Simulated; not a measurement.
Consider TiCl3 (honeycomb trihalide sheet).

The cell holds 8 atoms: 2 Ti and 6 Cl. Its edges and angles: a = 6.031 Å, b = 6.031 Å, c = 29.299 Å, α = 90.0°, β = 90.0°, γ = 120.0°. Vacuum lies along c.

```xyz
8
Lattice="4.9243 -2.4621 2.4621 -2.4621 -2.4621 -4.9243 16.9159 16.9159 -16.9159" Properties=species:S:1:pos:R:3
Ti    5.4125    2.9504   -7.8747
Ti    7.8747    2.9504   -5.4125
Cl    7.9486    5.3700   -5.3700
Cl    5.3700    5.3700   -7.9486
Cl    7.8321    3.0243   -7.8321
Cl    7.8008    2.9930   -2.9930
Cl    2.9930    2.9930   -7.8008
Cl    5.4551    2.8765   -5.4551
```

The structure was relaxed with PBE. The structure was generated from a model, not taken from a measurement. The runs that relaxed it are not among those shown. The program's search for lower electronic states was switched off, so nothing shows that the state found is the lowest. PAW set soft_2, made with PBE.

A constrained-RPA run (non-magnetic PBE; Ti t2g, bands v1 to c5, 6×6×1 mesh, medium accuracy) builds 6 functions on bands 0.87 eV wide, with 2.0 electrons in the window. The bare on-site interaction is 14.9 eV and the bare J 0.53 eV.

Q: What U and J survive the screening?

On the Ti t2g shell, U = 4.80 eV (32 % of the bare value), U′ = 3.98 eV, J = 0.39 eV.

The parent state is non-magnetic and the interaction static (zero frequency); U depends on the window and the orbitals, so it belongs to this model alone.

Run time: 22 min on 4 threads of Arm Neoverse V2, shared host (SCF and constrained RPA, PBE, TiCl3, 8 atoms, k-mesh 6×6×1, cutoff 420 eV, screening k-mesh 6×6×1).

[Paths, hosts, dates, memory and timing lines, banners, echoed tables and standing remarks are left out of the program output.]

[Logs are printed without paths, hosts, clocks, repeated set-up lines and the standing remarks that a program may print on its own settings, such as how far it seeks lower states.]

[Runs of the session that timed out or met a known fault of the program may be left out.]

[Hosts, paths, dates, database ids (printed as entryN), source tags and the programs' standing remarks are cut or masked in the printed files.]
